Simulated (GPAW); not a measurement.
# 1T-HgBrI monolayer: work function by functional and basis, part 2 of 2

Aim: the work function of both faces of 1T-HgBrI monolayer, and its spread over functionals and bases. Where a layer proves gapped, the work function hangs on where the smearing puts the Fermi level, and the band edges take its place.

GPAW 26.7.0; GPAW, PAW setups; layer in a repeated cell with vacuum, relaxation of atoms and in-plane cell (the session's first sound run).

So far, upper work function (eV): step 3 (the slab's potential, PBE, GPAW) 5.80; step 4 (self-consistent run: xc = "revPBE") 5.70; step 5 (self-consistent run: xc = "vdW-DF2", GPAW, PAW setups, GPAW) 6.19; step 6 (OptPBE vdW: xc = "optPBE-vdW", GPAW, PAW setups, GPAW) 6.02; step 7 (self-consistent run: xc = "RPBE") 5.71.

## Step 8: Self-consistent run: xc = "LDA"

Level of this step: GPAW, PAW setups; slab in vacuum (GPAW).

The same geometry under LDA, to see how far the functional moves the levels against the vacuum.

The input, run.py:

```python
import json
import numpy as np
from ase import Atoms
from gpaw import GPAW, PW

slab = Atoms(
    ['I', 'Hg', 'Br'],
    positions=[
        [2.13757, 1.23413, 7.00000],
        [0.00000, 0.00000, 8.77084],
        [0.00000, 2.46825, 10.31562]],
    cell=[[4.27513, 0.0, 0.0], [-2.13757, 3.70238, 0.0], [0.0, 0.0, 17.3156]],
    pbc=[True, True, False])

slab.calc = GPAW(mode=PW(400), xc='LDA', kpts={'size': (9, 9, 1), 'gamma': True},
                 occupations={'name': 'fermi-dirac', 'width': 0.05}, nbands='160%',
                 convergence={'density': 1e-05}, maxiter=200,
                 poissonsolver={'dipolelayer': 'xy'},
                 symmetry={'tolerance': 1e-3}, txt='slab.txt')
result = {}
energy = slab.get_potential_energy()
fermi = slab.calc.get_fermi_level()
v = slab.calc.get_electrostatic_potential().mean((0, 1)) - fermi
n = slab.calc.get_pseudo_density().mean((0, 1))
L = slab.cell[2, 2]
z = np.arange(len(v)) * L / len(v)
low, high = slab.positions[:, 2].min(), slab.positions[:, 2].max()
below, above = np.interp([low - 4.8, high + 4.8], z, v)
slopes = [np.interp(x, z, np.gradient(v, z)) for x in (low - 4.8, high + 4.8)]
eps = np.array([[slab.calc.get_eigenvalues(k, s) for k in range(len(slab.calc.get_ibz_k_points()))]
                for s in range(slab.calc.get_number_of_spins())]) - fermi
top, bottom = eps[eps < 0].max(), eps[eps > 0].min()
dipole = slab.get_dipole_moment()[2]
print(f'energy {energy:.4f} eV, Fermi level {fermi:.4f} eV, dipole {dipole:.5f} e A')
print(f'potential 4.8 A off the faces, from the Fermi level: lower {below:.4f} eV, upper {above:.4f} eV')
print(f'slope of the potential there: lower {slopes[0]:.5f}, upper {slopes[1]:.5f} eV/A')
print(f'nearest levels on the mesh: {top:.4f} and {bottom:.4f} eV')
print('magnetic moment', round(slab.get_magnetic_moment(), 3))
result.update(energy=energy, fermi=fermi, dipole=dipole, below=below, above=above, slopes=slopes, edges=[top, bottom],
              z=z.tolist(), v=v.tolist(), n=n.tolist(), positions=slab.positions.tolist(),
              forces=slab.get_forces(apply_constraint=False).tolist(), moments=slab.get_magnetic_moments().tolist())
json.dump(result, open('result.json', 'w'))
```

Command:

```sh
$ OMP_NUM_THREADS=1 OPENBLAS_NUM_THREADS=1 python run.py
```

Output:

```text
energy -6.5566 eV, Fermi level -2.6157 eV, dipole -0.04205 e A
potential 4.8 A off the faces, from the Fermi level: lower 5.5972 eV, upper 6.0775 eV
slope of the potential there: lower -0.00013, upper 0.00004 eV/A
nearest levels on the mesh: -0.7990 and 0.7685 eV
magnetic moment 0.0
```

Wall time 14 s (1 thread of AMD EPYC 9R14 (Zen 4), shared host); peak memory 0.21 GiB.

Numbers from this step:

- dipole along the normal: -0.04205 e·Å
- levels nearest the Fermi level on the mesh: -0.7990, 0.7685 eV from the Fermi level
- upper work function: 6.077 eV
- lower work function: 5.597 eV
- upper ionisation energy: 6.876 eV

The electrostatic potential energy of an electron (without an applied field's), less the Fermi level, planar mean by z:

| z (Å) | electrostatic potential energy of an electron (without an applied field's), less the Fermi level, planar mean (eV) |
| --- | --- |
| 0.0 | 5.84 |
| 0.5 | 5.60 |
| 1.0 | 5.60 |
| 1.5 | 5.60 |
| 2.0 | 5.60 |
| 2.5 | 5.60 |
| 3.0 | 5.60 |
| 3.5 | 5.60 |
| 4.0 | 5.59 |
| 4.5 | 5.57 |
| 5.0 | 5.46 |
| 5.5 | 4.99 |
| 6.0 | 2.98 |
| 6.5 | -4.10 |
| 7.0 | -12.7 |
| 7.5 | -5.13 |
| 8.0 | -1.15 |
| 8.5 | -6.89 |
| 9.0 | -7.43 |
| 9.5 | -1.60 |
| 10.0 | -5.22 |
| 10.5 | -6.40 |
| 11.0 | 1.99 |
| 11.5 | 5.20 |
| 12.0 | 5.90 |
| 12.5 | 6.04 |
| 13.0 | 6.07 |
| 13.5 | 6.08 |
| 14.0 | 6.08 |
| 14.5 | 6.08 |
| 15.0 | 6.08 |
| 15.5 | 6.08 |
| 16.0 | 6.08 |
| 16.5 | 6.08 |
| 17.0 | 6.03 |

The highest filled level lies 0.799 eV under the Fermi level, so the ionisation energy from the upper face is 6.077 + 0.799 = 6.876 eV, against 6.671 eV in the base run.

## Step 9: Real-space grid: mode = "fd"

A real-space grid is a second complete basis, so it checks the plane-wave result.

run.py: that of step 8 with these lines changed.

```diff
@@ -3,3 +3,3 @@
 from ase import Atoms
-from gpaw import GPAW, PW
+from gpaw import GPAW
 
@@ -14,3 +14,3 @@
 
-slab.calc = GPAW(mode=PW(400), xc='LDA', kpts={'size': (9, 9, 1), 'gamma': True},
+slab.calc = GPAW(mode='fd', h=0.18, xc='PBE', kpts={'size': (9, 9, 1), 'gamma': True},
                  occupations={'name': 'fermi-dirac', 'width': 0.05}, nbands='160%',
```

Output:

```text
energy -5.1201 eV, Fermi level -5.5626 eV, dipole -0.04160 e A
potential 4.8 A off the faces, from the Fermi level: lower 5.3252 eV, upper 5.8000 eV
slope of the potential there: lower -0.00011, upper 0.00004 eV/A
nearest levels on the mesh: -0.8705 and 0.8573 eV
magnetic moment 0.0
```

Elapsed: 69 s, on 1 thread; peak memory 0.51 GiB.

This step gave:

```yaml
dipole_along_the_normal: -0.04160 e·Å
levels_nearest_the_fermi_level_on_the_mesh: -0.8705, 0.8573 eV from the Fermi level
upper_work_function: 5.800 eV
lower_work_function: 5.325 eV
upper_ionisation_energy: 6.671 eV
```

The highest filled level lies 0.871 eV under the Fermi level, so the ionisation energy from the upper face is 5.800 + 0.871 = 6.671 eV, against 6.671 eV in the base run.

## Step 10: Atomic orbitals: mode = "lcao"

Atom-centred orbitals end a few angstrom from the surface, which tests how much the density's tail matters.

run.py: that of step 9 with these lines changed.

```diff
@@ -14,4 +14,4 @@
 
-slab.calc = GPAW(mode='fd', h=0.18, xc='PBE', kpts={'size': (9, 9, 1), 'gamma': True},
-                 occupations={'name': 'fermi-dirac', 'width': 0.05}, nbands='160%',
+slab.calc = GPAW(mode='lcao', basis='dzp', h=0.18, xc='PBE', kpts={'size': (9, 9, 1), 'gamma': True},
+                 occupations={'name': 'fermi-dirac', 'width': 0.05}, nbands='120%',
                  convergence={'density': 1e-05}, maxiter=200,
```

Output:

```text
energy -3.5251 eV, Fermi level -5.3837 eV, dipole -0.05909 e A
potential 4.8 A off the faces, from the Fermi level: lower 5.0464 eV, upper 5.7210 eV
slope of the potential there: lower 0.00000, upper 0.00000 eV/A
nearest levels on the mesh: -0.8910 and 0.9164 eV
magnetic moment 0.0
```

The job ended after 21 s (1 thread; peak memory 0.28 GiB).

This step gave:

| Property | Result |
| --- | --- |
| dipole along the normal | -0.05909 e·Å |
| levels nearest the Fermi level on the mesh | -0.8910, 0.9164 eV from the Fermi level |
| upper work function | 5.721 eV |
| lower work function | 5.046 eV |
| upper ionisation energy | 6.612 eV |

The highest filled level lies 0.891 eV under the Fermi level, so the ionisation energy from the upper face is 5.721 + 0.891 = 6.612 eV, against 6.671 eV in the base run.

## Step 11: Cost and result by level

Times are for 1 thread of AMD EPYC 9R14 (Zen 4), shared host. Results by setting:

| no. | run | upper ionisation energy (eV) | time | memory (GiB) |
| --- | --- | --- | --- | --- |
| 1 | pw | 6.671 | 15 s | 0.22 |
| 2 | revPBE | 6.600 | 15 s | 0.22 |
| 3 | vdW DF2 | 6.985 | 20 s | 0.38 |
| 4 | optPBE vdW | 6.886 | 22 s | 0.38 |
| 5 | RPBE | 6.611 | 15 s | 0.22 |
| 6 | LDA | 6.876 | 14 s | 0.21 |
| 7 | fd | 6.671 | 69 s | 0.51 |
| 8 | lcao | 6.612 | 21 s | 0.28 |

## Step 12: Side by side

Results and costs are gathered.

This step: comparison of work functions, dipole and cost (GPAW 26.7.0).

Ladder, by row:

| step | code | work function, upper (eV) | work function, lower (eV) | dipole (e Å) | wall time (s) | peak memory (GiB) | threads |
| --- | --- | --- | --- | --- | --- | --- | --- |
| pw | GPAW | 5.802 | 5.327 | -0.0416 | 14.98 | 0.22 | 1 |
| revPBE | GPAW | 5.704 | 5.23 | -0.04147 | 15.13 | 0.22 | 1 |
| vdW-DF2 | GPAW | 6.188 | 5.702 | -0.04259 | 19.76 | 0.38 | 1 |
| optPBE-vdW | GPAW | 6.019 | 5.542 | -0.04178 | 22.35 | 0.38 | 1 |
| RPBE | GPAW | 5.709 | 5.232 | -0.04174 | 14.98 | 0.22 | 1 |
| LDA | GPAW | 6.077 | 5.597 | -0.04205 | 13.87 | 0.21 | 1 |
| fd | GPAW | 5.8 | 5.325 | -0.0416 | 68.85 | 0.51 | 1 |
| lcao | GPAW | 5.721 | 5.046 | -0.05909 | 21.39 | 0.28 | 1 |

## Step 13: A changed run

One more run, with changed settings.

This step: GPAW, PAW setups; slab in vacuum (GPAW 26.7.0).

run.py: that of step 10 with these lines changed.

```diff
@@ -14,5 +14,5 @@
 
-slab.calc = GPAW(mode='lcao', basis='dzp', h=0.18, xc='PBE', kpts={'size': (9, 9, 1), 'gamma': True},
-                 occupations={'name': 'fermi-dirac', 'width': 0.05}, nbands='120%',
-                 convergence={'density': 1e-05}, maxiter=200,
+slab.calc = GPAW(mode='fd', h=0.4, xc='PBE', kpts={'size': (9, 9, 1), 'gamma': True},
+                 occupations={'name': 'fermi-dirac', 'width': 0.05}, nbands='160%',
+                 convergence={'density': 1e-05}, maxiter=100,
                  poissonsolver={'dipolelayer': 'xy'},
```

Output:

```text
energy -0.4497 eV, Fermi level -5.6249 eV, dipole -0.04391 e A
potential 4.8 A off the faces, from the Fermi level: lower 5.3742 eV, upper 5.8755 eV
slope of the potential there: lower -0.00012, upper 0.00005 eV/A
nearest levels on the mesh: -0.7780 and 0.8072 eV
magnetic moment 0.0
```

Run time: 6.7 s. Hardware: 1 thread; peak memory 0.15 GiB.

The run finished. A setting was moved off its sound value on purpose, so it serves as a test and not as the result.

The fault put into the input: a grid far too coarse (mode = "fd" and h = 0.4).

The two runs compared:

| quantity | this run | sound run | difference |
| --- | --- | --- | --- |
| dipole along the normal (e·Å) | -0.043914 | -0.041605 | -0.00231 |
| upper work function (eV) | 5.8755 | 5.8023 | 0.0732 |
| lower work function (eV) | 5.3742 | 5.3271 | 0.0472 |
| upper ionisation energy (eV) | 6.6535 | 6.6713 | -0.0179 |

One result that differs is the dipole along the normal, -0.0439 e·Å against -0.0416 e·Å.

## Step 14: What came out

```
work function, upper and lower face (Fermi level placed in the gap by the smearing) : 5.802 and 5.327 eV
ionisation energy from the upper face (highest filled level on the mesh)            : 6.67 eV
electron affinity from the upper face (lowest empty Kohn-Sham level on the mesh)    : 4.95 eV
dipole along the normal                                                             : -0.0416 e Å
```

With plane waves and PBE the ionisation energy from the upper face is 6.67 eV and the Kohn-Sham electron affinity 4.95 eV. The two faces differ by 0.48 eV, the step that the slab's dipole makes (e p/(ε0 A) gives 0.48 eV), so the dipole layer is needed. The levels nearest the Fermi level on the mesh lie 1.72 eV apart, so the slab is gapped there: the smearing puts the Fermi level inside the gap, and from either face the ionisation energy is the work function plus 0.87 eV. Both are Kohn-Sham levels on the mesh, and semilocal gaps are too small, so the affinity tends to come out too large and the ionisation energy too small. Work functions of a gapped slab move with the place of the Fermi level in the gap; over the runs without a planted fault the highest filled level on the mesh lies 6.60 (revPBE) to 6.99 eV (vdW-DF2) under the upper vacuum level. The starting lattice was a guess from atomic radii; the relaxation moved it by 20 %. With elements this heavy, spin-orbit coupling can move band edges by tenths of an eV. The relaxation of atoms and cell ran in a fully periodic cell without the dipole layer, so the atoms of this polar layer felt a small spurious field. The layer's cell and atoms come from the relaxation; spin-orbit coupling and temperature are left out.

[Logs are printed without paths, hosts, clocks, repeated set-up lines and the standing remarks that a program may print on its own settings, such as how far it seeks lower states.]

[Hosts, paths, dates, database ids (printed as entryN), source tags and the programs' standing remarks are cut or masked in the printed files.]
